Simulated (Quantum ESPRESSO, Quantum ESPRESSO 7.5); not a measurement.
**1T-ZrSSe, 1 layer: a series in the field along the normal**

Aim: how the results for 1T-ZrSSe, 1 layer change with the field along the normal.

Calculated with Quantum ESPRESSO 7.5; plane-wave DFT, PBE, PseudoDojo fully relativistic norm-conserving pseudopotentials (geometry by pw.x at PBE-D3(BJ), GBRV ultrasoft).

**1. Set-up**

The cell holds 3 atoms: 1 Se, 1 Zr and 1 S. Cell: a = 3.740 Å, b = 3.740 Å, c = 20.302 Å, α = 90.0°, β = 90.0°, γ = 120.0°. It derives from ZrSSe. Vacuum lies along c.

Set-up: Cell and atoms are relaxed without a field with a D3(BJ) correction and then held. Sawtooth field with dipole correction, 17 Å of vacuum in the starting cell, Fermi-Dirac smearing of 0.002 Ry; bands along a path at each field. Spin-orbit coupling with fully relativistic files.

Members -0.1, 0.2 and -0.2 took the same steps and show in the table alone.

This sheet is a model structure: its symmetry is held, and its stability is not tested here.

**2. Variable-cell relaxation of the reference**

What the set-up leaves free in this member is relaxed.

The input, ref.relax.in:

```
&control
  prefix = 'ref.relax'
  outdir = './out'
  pseudo_dir = './pseudo'
  nstep = 80
  forc_conv_thr = 0.0004
  calculation = 'vc-relax'
  etot_conv_thr = 1e-06
/
&system
  ibrav = 0
  nat = 3
  ntyp = 3
  ecutwfc = 50
  ecutrho = 250
  vdw_corr = 'grimme-d3'
  dftd3_version = 4
  occupations = 'smearing'
  smearing = 'fd'
  degauss = 0.004
/
&electrons
  conv_thr = 1e-09
  mixing_beta = 0.4
  electron_maxstep = 120
  mixing_mode = 'plain'
/
&ions
/
&cell
  cell_dofree = '2Dxy'
  press_conv_thr = 0.3
/
ATOMIC_SPECIES
  Se  78.9710  se_pbe_v1.uspp.F.UPF
  Zr  91.2240  zr_pbe_v1.uspp.F.UPF
  S   32.0600  s_pbe_v1.4.uspp.F.UPF
CELL_PARAMETERS angstrom
  3.74000000000000 0.00000000000000 0.00000000000000
  -1.87000000000000 3.23893501015380 0.00000000000000
  0.00000000000000 0.00000000000000 20.30225777998044
ATOMIC_POSITIONS crystal
  Se  0.666666666700 0.333333333300 0.418672646763
  Zr  0.000000000000 0.000000000000 0.506085620319
  S   0.333333333300 0.666666666700 0.581327353237
K_POINTS automatic
  12 12 1 0 0 0
```

The run is started by

```
$ OMP_NUM_THREADS=1 mpirun -n 4 pw.x -nk 4 -in ref.relax.in > ref.relax.out
```

What it wrote:

```text
Program PWSCF v.7.5 starts
[citation notice left out]

     Parallel version (MPI & OpenMP), running on       4 processor cores
     Number of MPI processes:                 4
     Threads/MPI process:                     1

     MPI processes distributed on     1 nodes
[...]
Current dimensions of program PWSCF are:
     Max number of different atomic species (ntypx) = 10
     Max number of k-points (npk) =  40000
     Max angular momentum in pseudopotentials (lmaxx) =  4
     Message from routine setup:
     using ibrav=0 with symmetry is DISCOURAGED, use correct ibrav instead

     K-points division:     npool     =       4
     Subspace diagonalization in iterative solution of the eigenvalue problem:
     a serial algorithm will be used

     G-vector sticks info
     --------------------
     sticks:   dense  smooth     PW     G-vecs:    dense   smooth      PW
     Sum         859     685    199               110755    79169   12639

     Using Slab Decomposition

     bravais-lattice index     =            0
     lattice parameter (alat)  =       7.0676  a.u.
     unit-cell volume          =    1659.6434 (a.u.)^3
     number of atoms/cell      =            3
     number of atomic types    =            3
     number of electrons       =        24.00
     number of Kohn-Sham states=           16
     kinetic-energy cutoff     =      50.0000  Ry
     charge density cutoff     =     250.0000  Ry
     scf convergence threshold =      1.0E-09
     mixing beta               =       0.4000
     number of iterations used =            8  plain     mixing
     energy convergence thresh.=      1.0E-06
     force convergence thresh. =      4.0E-04
     press convergence thresh. =      3.0E-01
     Exchange-correlation=  SLA  PW   PBX  PBC
                           (   1   4   3   4   0   0   0)
     nstep                     =           80

     celldm(1)=   7.067576  celldm(2)=   0.000000  celldm(3)=   0.000000
     celldm(4)=   0.000000  celldm(5)=   0.000000  celldm(6)=   0.000000

     crystal axes: (cart. coord. in units of alat)
               a(1) = (   1.000000   0.000000   0.000000 )
               a(2) = (  -0.500000   0.866025   0.000000 )
               a(3) = (   0.000000   0.000000   5.428411 )

     reciprocal axes: (cart. coord. in units 2 pi/alat)
               b(1) = (  1.000000  0.577350 -0.000000 )
               b(2) = (  0.000000  1.154701  0.000000 )
               b(3) = (  0.000000 -0.000000  0.184216 )

     PseudoPot. # 1 for Se read from file:
     ./pseudo/se_pbe_v1.uspp.F.UPF
     Pseudo is Ultrasoft + core correction, Zval =  6.0
     Generated by new atomic code, or converted to UPF format
     Using radial grid of  877 points,  6 beta functions with:
                l(1) =   0
                l(2) =   0
                l(3) =   1
                l(4) =   1
                l(5) =   2
                l(6) =   2
     Q(r) pseudized with  8 coefficients,  rinner =    1.300   1.300   1.300
                                                       1.300   1.300

     PseudoPot. # 2 for Zr read from file:
     ./pseudo/zr_pbe_v1.uspp.F.UPF
     Pseudo is Ultrasoft + core correction, Zval = 12.0
     Generated by new atomic code, or converted to UPF format
     Using radial grid of  887 points,  6 beta functions with:
                l(1) =   0
                l(2) =   0
                l(3) =   1
                l(4) =   1
                l(5) =   2
                l(6) =   2
     Q(r) pseudized with  6 coefficients,  rinner =    1.200   1.200   1.200
                                                       1.200   1.200

     PseudoPot. # 3 for S  read from file:
     ./pseudo/s_pbe_v1.4.uspp.F.UPF
     Pseudo is Ultrasoft + core correction, Zval =  6.0
     Generated by new atomic code, or converted to UPF format
     Using radial grid of  907 points,  6 beta functions with:
                l(1) =   0
                l(2) =   0
                l(3) =   1
                l(4) =   1
                l(5) =   2
                l(6) =   2
     Q(r) pseudized with  8 coefficients,  rinner =    1.300   1.300   1.300
                                                       1.300   1.300

     atomic species   valence    mass     pseudopotential
     Se                6.00    78.97100     Se( 1.00)
     Zr               12.00    91.22400     Zr( 1.00)
     S                 6.00    32.06000     S ( 1.00)

      6 Sym. Ops. (no inversion) found

   Cartesian axes

     site n.     atom                  positions (alat units)
         1        Se     tau(   1) = (   0.5000000   0.2886751   2.2727273  )
         2        Zr     tau(   2) = (   0.0000000   0.0000000   2.7472408  )
         3        S      tau(   3) = (  -0.0000000   0.5773503   3.1556839  )

     --------------------------------------------
     DFT-D3 Dispersion Correction (3-body terms):
     --------------------------------------------
       Reference C6 values for interpolation:

         atom   Coordination number   C6
         S          0.000           268.01
         S          0.995           261.99
         S          1.990           251.62
         Se         0.000           427.35
         Se         0.990           427.57
         Se         1.981           421.05
         Zr         0.000          3645.44
         Zr         1.935          1137.36
         Zr         3.911           917.38

       Values used:

         atom   Coordination number  R0_AB[au]  C6      C8
         Se         3.114            3.332    421.05  29958.36
         Zr         8.626            3.836    917.38 152111.45
         S          3.048            3.128    251.62  12327.26

         Molecular C6 ( Ry / a.u.^6 ) =      4429.38

     number of k points=    19  Fermi-Dirac smearing, width (Ry)=  0.0040
                       cart. coord. in units 2pi/alat
        k(    1) = (   0.0000000   0.0000000   0.0000000), wk =   0.0138889
        k(    2) = (   0.0000000   0.0962250   0.0000000), wk =   0.0833333
        k(    3) = (   0.0000000   0.1924501   0.0000000), wk =   0.0833333
        k(    4) = (   0.0000000   0.2886751   0.0000000), wk =   0.0833333
        k(    5) = (   0.0000000   0.3849002   0.0000000), wk =   0.0833333
        k(    6) = (   0.0000000   0.4811252   0.0000000), wk =   0.0833333
        k(    7) = (   0.0000000  -0.5773503   0.0000000), wk =   0.0416667
        k(    8) = (   0.0833333   0.1443376   0.0000000), wk =   0.0833333
        k(    9) = (   0.0833333   0.2405626   0.0000000), wk =   0.1666667
        k(   10) = (   0.0833333   0.3367877   0.0000000), wk =   0.1666667
[...]
number of bfgs steps    =   3
[...]
new trust radius        =       0.0286588390 bohr
[...]
!    total energy              =    -167.23197274 Ry
[...]
Total force =     0.000100     Total SCF correction =     0.000021
[...]
number of bfgs steps    =   4
[...]
new trust radius        =       0.0018493641 bohr
[...]
!    total energy              =    -167.23197689 Ry
[...]
Total force =     0.000667     Total SCF correction =     0.000004
[...]
number of bfgs steps    =   5
[...]
new trust radius        =       0.0020343005 bohr
[...]
!    total energy              =    -167.23198108 Ry
[...]
Total force =     0.000913     Total SCF correction =     0.000006
[...]
number of bfgs steps    =   6
[...]
new trust radius        =       0.0030514508 bohr
[...]
!    total energy              =    -167.23198701 Ry
[...]
Total force =     0.001029     Total SCF correction =     0.000006
[...]
number of bfgs steps    =   7
[...]
new trust radius        =       0.0045771762 bohr
[...]
!    total energy              =    -167.23199437 Ry
[...]
Total force =     0.000963     Total SCF correction =     0.000013
[...]
number of bfgs steps    =   8
[...]
new trust radius        =       0.0068657643 bohr
[...]
!    total energy              =    -167.23200070 Ry
[...]
Total force =     0.000551     Total SCF correction =     0.000013
[...]
number of bfgs steps    =   9
[...]
new trust radius        =       0.0018565835 bohr
[...]
Self-consistent Calculation

     iteration #  1     ecut=    50.00 Ry     beta= 0.40
     Davidson diagonalization with overlap
     ethr =  1.00E-06,  avg # of iterations =  2.0

     Threshold (ethr) on eigenvalues was too large:
     Diagonalizing with lowered threshold

     Davidson diagonalization with overlap
     ethr =  1.52E-09,  avg # of iterations =  5.2

     negative rho (up, down):  6.275E-02 0.000E+00

     total cpu time spent up to now is      210.8 secs

     total energy              =    -167.23200140 Ry
     estimated scf accuracy    <       0.00000014 Ry

[...]
iteration #  8     ecut=    50.00 Ry     beta= 0.40
[...]
negative rho (up, down):  6.275E-02 0.000E+00

[...]
End of self-consistent calculation

          k = 0.0000 0.0000 0.0000 (  9825 PWs)   bands (ev):

   -51.1403 -29.1969 -29.0657 -29.0657 -14.7501 -13.7409  -5.9828  -4.7055
    -4.7055  -3.0749  -1.8395  -1.8395  -0.5978  -0.5978   0.1466   2.8793

          k =-0.0000 0.0972 0.0000 (  9833 PWs)   bands (ev):

   -51.1391 -29.1933 -29.0818 -29.0691 -14.6828 -13.7425  -5.8947  -4.8794
    -4.6705  -2.9222  -2.3722  -2.0798  -0.5220  -0.3207   0.2857   2.4699

          k =-0.0000 0.1945 0.0000 (  9870 PWs)   bands (ev):

   -51.1361 -29.1836 -29.1255 -29.0786 -14.4956 -13.7452  -5.6572  -5.1825
    -4.5884  -3.4314  -2.6274  -2.4691  -0.6212   0.1612   0.5689   2.0702

          k =-0.0000 0.2917 0.0000 (  9898 PWs)   bands (ev):

   -51.1319 -29.1871 -29.1678 -29.0915 -14.2375 -13.7370  -5.5603  -5.2122
    -4.5194  -4.3353  -2.7492  -2.6847  -0.8416   0.5608   0.8197   2.1941

          k =-0.0000 0.3890 0.0000 (  9904 PWs)   bands (ev):

   -51.1277 -29.2441 -29.1556 -29.1043 -14.0163 -13.6698  -5.8541  -5.1486
    -4.5868  -4.5138  -3.0204  -2.8636  -1.0405   0.8245   1.0616   2.7815

          k =-0.0000 0.4862 0.0000 (  9920 PWs)   bands (ev):

   -51.1246 -29.2862 -29.1457 -29.1137 -13.9365 -13.5193  -6.2667  -5.1216
    -4.5501  -4.4396  -3.3167  -2.8713  -1.1670   0.9902   1.2820   3.1278

[...]
the Fermi energy is    -1.5552 ev

!    total energy              =    -167.23200143 Ry
     estimated scf accuracy    <          2.4E-13 Ry
     smearing contrib. (-TS)   =      -0.00000879 Ry
     internal energy E=F+TS    =    -167.23199264 Ry

     The total energy is F=E-TS. E is the sum of the following terms:
     one-electron contribution =    -711.58976033 Ry
     hartree contribution      =     356.01474753 Ry
     xc contribution           =     -55.94721443 Ry
     ewald contribution        =     244.34707262 Ry
     DFT-D3 Dispersion         =      -0.05683803 Ry

     convergence has been achieved in   8 iterations

     negative rho (up, down):  6.275E-02 0.000E+00

     Forces acting on atoms (cartesian axes, Ry/au):

     atom    1 type  1   force =     0.00000000    0.00000000    0.00014305
     atom    2 type  2   force =    -0.00000000    0.00000000    0.00001894
     atom    3 type  3   force =    -0.00000000    0.00000000   -0.00016199

     Total force =     0.000217     Total SCF correction =     0.000001

     Computing stress (Cartesian axis) and pressure

     negative rho (up, down):  6.275E-02 0.000E+00
          total   stress  (Ry/bohr**3)                   (kbar)     P=       -0.08
  -0.00000044   0.00000000  -0.00000000           -0.06        0.00       -0.00
  -0.00000000  -0.00000044   0.00000000           -0.00       -0.06        0.00
  -0.00000000   0.00000000  -0.00000078           -0.00        0.00       -0.12

     Energy error            =      7.3E-07 Ry
     Gradient error          =      1.6E-04 Ry/Bohr
     Cell gradient error     =      6.4E-02 kbar

     bfgs converged in  11 scf cycles and  10 bfgs steps
     (criteria: energy <  1.0E-06 Ry, force <  4.0E-04 Ry/Bohr, cell <  3.0E-01 kbar)

     End of BFGS Geometry Optimization

     Final enthalpy           =    -167.2320014284 Ry

     File ./out/ref.relax.bfgs deleted, as requested
Begin final coordinates
     new unit-cell volume =   1625.17769 a.u.^3 (   240.82649 Ang^3 )
     density =      1.39458 g/cm^3

CELL_PARAMETERS (angstrom)
   3.700962125   0.000000000   0.000000000
  -1.850481063   3.205127219   0.000000000
   0.000000000   0.000000000  20.302257780

ATOMIC_POSITIONS (crystal)
Se               0.6666666667        0.3333333333        0.4249202785
Zr              -0.0000000000       -0.0000000000        0.5061044377
S                0.3333333333        0.6666666667        0.5750609041
End final coordinates

[...]
Final scf calculation at the relaxed structure.
     The G-vectors are recalculated for the final unit cell
     Results may differ from those at the preceding step.

     G-vector sticks info
     --------------------
     sticks:   dense  smooth     PW     G-vecs:    dense   smooth      PW
     Sum         847     673    199               108775    77681   12447

     Using Slab Decomposition

     bravais-lattice index     =            0
     lattice parameter (alat)  =       7.0676  a.u.
     unit-cell volume          =    1625.1777 (a.u.)^3
     number of atoms/cell      =            3
     number of atomic types    =            3
     number of electrons       =        24.00
     number of Kohn-Sham states=           16
     kinetic-energy cutoff     =      50.0000  Ry
     charge density cutoff     =     250.0000  Ry
     scf convergence threshold =      1.0E-11
     mixing beta               =       0.4000
     number of iterations used =            8  plain     mixing
     press convergence thresh. =      3.0E-01
     Exchange-correlation=  SLA  PW   PBX  PBC
                           (   1   4   3   4   0   0   0)

     celldm(1)=   7.067576  celldm(2)=   0.000000  celldm(3)=   0.000000
     celldm(4)=   0.000000  celldm(5)=   0.000000  celldm(6)
```

It took 4.4 min on 4 MPI ranks of Arm Neoverse V1, shared host; peak memory 0.85 GiB.

Relaxation path:

| step | energy less that of the first step (eV) | largest force (eV/Å) | volume (Å³) |
| --- | --- | --- | --- |
| 1 | 0.0000 | 1.4023 | 245.93 |
| 2 | -0.0868 | 1.0999 | 244.42 |
| 3 | -0.1581 | 0.7541 | 242.76 |
| 4 | -0.2119 | 0.1905 | 240.31 |
| 5 | -0.2150 | 0.0020 | 239.62 |
| 6 | -0.2150 | 0.0124 | 239.73 |
| 7 | -0.2151 | 0.0169 | 239.85 |
| 8 | -0.2152 | 0.0191 | 240.03 |
| 9 | -0.2153 | 0.0179 | 240.31 |
| 10 | -0.2154 | 0.0104 | 240.72 |
| 11 | -0.2154 | 0.0042 | 240.83 |
| 12 | -0.2153 | 0.0042 | 240.83 |

| cell as run | before | after | change |
| --- | --- | --- | --- |
| a (Å) | 3.740 | 3.701 | -1.0 % |
| b (Å) | 3.740 | 3.701 | -1.0 % |

The atoms that moved most (Å, along periodic axes as changes of fractional coordinates times the final cell, across vacuum about the mean position):

| atom | dx | dy | dz | length |
| --- | --- | --- | --- | --- |
| S3 | 0.000 | 0.000 | -0.127 | 0.127 |
| Se1 | 0.000 | 0.000 | 0.127 | 0.127 |

Final coordinates:

```
CELL_PARAMETERS angstrom
3.70096 0.00000 0.00000
-1.85048 3.20513 0.00000
0.00000 0.00000 20.30226
ATOMIC_POSITIONS crystal
Se 0.66667 0.33333 0.42492
Zr 0.00000 0.00000 0.50610
S 0.33333 0.66667 0.57506
```

 The last row is no step: it is a fresh SCF in the final cell with a new plane-wave basis, +0 meV from the row before.

Numbers from this step:

```
free energy             : -2275.3073 eV
energy at zero smearing : -2275.3072 eV
Fermi energy            : -1.555 eV
```

(Continued in part 2 of 4.)

[Logs are printed without paths, hosts, clocks, repeated set-up lines and the standing remarks that a program may print on its own settings, such as how far it seeks lower states.]

[Hosts, paths, dates, database ids (printed as entryN), source tags and the programs' standing remarks are cut or masked in the printed files.]

[Maps of the electrostatic potential energy from the unnamed code leave out the sawtooth potential of an applied field or a dipole correction, so their vacuum need not be flat; planar profiles and work functions include it.]
